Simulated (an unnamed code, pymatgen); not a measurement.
# Diffraction from VZnGaSe4 with vacancies on the Ga site 2

Space group I-4 (no. 82), a = 5.6197 Å, c = 11.2591 Å.

| site | atom | x | y | z |
| --- | --- | --- | --- | --- |
| 8g | Se | 0.2412 | 0.2534 | 0.1314 |
| 2a | Ga | 0 | 0 | 0 |
| 2b | Zn | 1/2 | 1/2 | 0 |
| 2d | V | 1/2 | 0 | 1/4 |

A made-up structure: cell and coordinates come from a PBE relaxation of a made-up starting structure.

Simulated with pymatgen: kinematic powder X-ray diffraction, neutral independent atoms without anomalous dispersion, Lorentz-polarisation factor of an unpolarised beam without monochromator; no thermal factor. In this Laue class inequivalent planes fall at the same angle; a line is named by one strong member, which may differ between radiations.

Radiation: Cu Kα (mean) X-rays, λ = 1.54184 Å; lines of intensity 0.1 or more. Sites are counted in the order of the table. The series: vacancies on the Ga site 2. At x = 0.3 the mixed sites hold 0.7 Ga (multiplicity 2), and the other members scale with x.

Line positions don't change along the series; relative intensities do.

```csv
2θ (°),hkl,x = 0,0.05,0.3
15.74,002,3.0,2.7,1.4
17.64,101,4.0,4.0,4.8
22.37,110,5.1,4.8,3.2
27.47,112,100.0,100.0,100.0
28.60,103,2.2,2.3,2.8
31.79,004,1.7,1.9,2.6
31.85,200,3.6,3.9,5.3
35.71,202,5.2,4.9,3.7
36.64,211,2.5,2.6,3.1
39.22,114,3.2,3.1,2.3
43.28,105,0.7,0.7,0.9
43.33,213,0.9,0.9,1.1
45.62,204,45.4,45.2,44.1
45.66,220,22.9,22.8,22.2
48.51,006,1.1,1.1,0.9
48.59,222,0.7,0.7,0.4
49.32,301,0.8,0.8,1.0
```

Among lines that reach an intensity of 2 and stay in both lists, at x = 0.3 200 rises most in proportion (3.6 to 5.3) and 002 falls most (3.0 to 1.4). Each list is scaled to its own strongest line, so a change of that line moves all others; ratios of lines are what counts.

Q: Read x from I(200) = 4.43, I(002) = 2.14.

The ratio I(200)/I(002) runs 1.207 at 0, 1.433 at 0.05, 3.768 at 0.3. The sample's 2.070 interpolates to 0.145 on a logarithmic scale of the ratio; the value used was 0.15.

The same ends with neutrons of λ = 2.41 Å (isotropic B of 0.84 Å² (Se), 0.93 Å² (Ga), 0.98 Å² (Zn) and 0.98 Å² (V)), 2θ from 0° to 85°, the lines of either list (24 at most); a dash means under 0.1:

```
2θ (°)  hkl  x = 0    0.3
 24.72  002    7.3    4.9
 27.73  101    1.1    0.4
 35.30  110   11.2    8.2
 43.58  112  100.0  100.0
 45.42  103    0.1      -
 50.69  004    5.9    7.6
 50.79  200   12.1   15.6
 57.28  202   13.3   10.3
 58.85  121    0.5    0.5
 63.28  114    9.2    7.0
 70.49  213    0.7    0.4
 74.59  204   67.7   63.9
 74.67  220   34.3   32.4
 79.90  006    3.5    2.9
 80.05  222    3.7    2.4
 81.40  301    0.2    0.3
```

Wall times in the study that this comes from, which may hold more runs than are used here (VZnGaSe4), all on 4 threads of Arm Neoverse V1, shared host:

| program | run | level | atoms | k-mesh | cutoff | runs | wall time |
| --- | --- | --- | --- | --- | --- | --- | --- |
| pymatgen | X-ray powder pattern | – | – | – | – | 4 | 1.5 to 1.6 s each |
| pymatgen | neutron powder pattern | – | – | – | – | 2 | 1.5 s each |
| unnamed code | cell relaxation | PBE, spin-polarised | 7 | 7×7×7 | 420 eV | 1 | 4 min |

[Logs are printed without paths, hosts, clocks, repeated set-up lines and the standing remarks that a program may print on its own settings, such as how far it seeks lower states.]

[A formula made up here can match a known compound.]
